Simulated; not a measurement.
# The potential step between two gates: 1T-SrCl2 bilayer, AA

Two oppositely charged gates put a neutral stack in a displacement field D. The voltage between them is D/ε₀ times an electrical distance, shorter than the real one because the stack screens.

How it was computed: unnamed code, plane waves with PAW datasets (the program's set soft_2), PBE-D3(BJ); isolated slab, charged sheets 4 Å from the outer atoms behind model barriers, atoms held. Voltages count from the uncharged case.

| run | D/ε₀ (V/nm) | step in an electron's potential, upper less lower gate (eV) |
| --- | --- | --- |
| run 1 | −1.810 | −1.764 |
| run 2 | 0.000 | 0.000 |
| run 3 | 0.905 | 0.882 |
| run 4 | 1.810 | 1.764 |
| run 5 | 2.714 | 2.645 |
| run 6 | 3.619 | ? |

**Question.** What value belongs in the row marked “?”, and how far can the other rows tell?

A least-squares line through the 5 rows shown has slope 0.9746 and intercept 0.0000; no row lies more than 0.001 eV off it. The size of the slope, 0.975 nm, is the electrical distance; the sheets are 1.645 nm apart, and screening reaches beyond the outer atoms. At 3.619 it gives 0.9746 × 3.619 + 0.0000 = 3.527 eV, beyond the rows fitted. Rounding and scatter of the rows alone allow about ±0.001 eV there.

The run itself gives 3.527 eV: a miss of 0.000 eV, or 0.0 % of the value. Screening stays linear to within 1 % over this range.

Caveats: The gates are model sheets, not atoms.

Measured cost of this study's runs, whether or not they are used above (PBE-D3(BJ), SrCl2, 6 atoms, cutoff 420 eV), all on 4 threads of Arm Neoverse V1, shared host:

| run | k-mesh | runs | wall time |
| --- | --- | --- | --- |
| cell relaxation | 12×12×1 | 1 | 67 s |
| SCF, bands and DOS | 24×24×1 | 3 | 88 to 100 s each |
| SCF and bands | 24×24×1 | 3 | 95 to 97 s each |
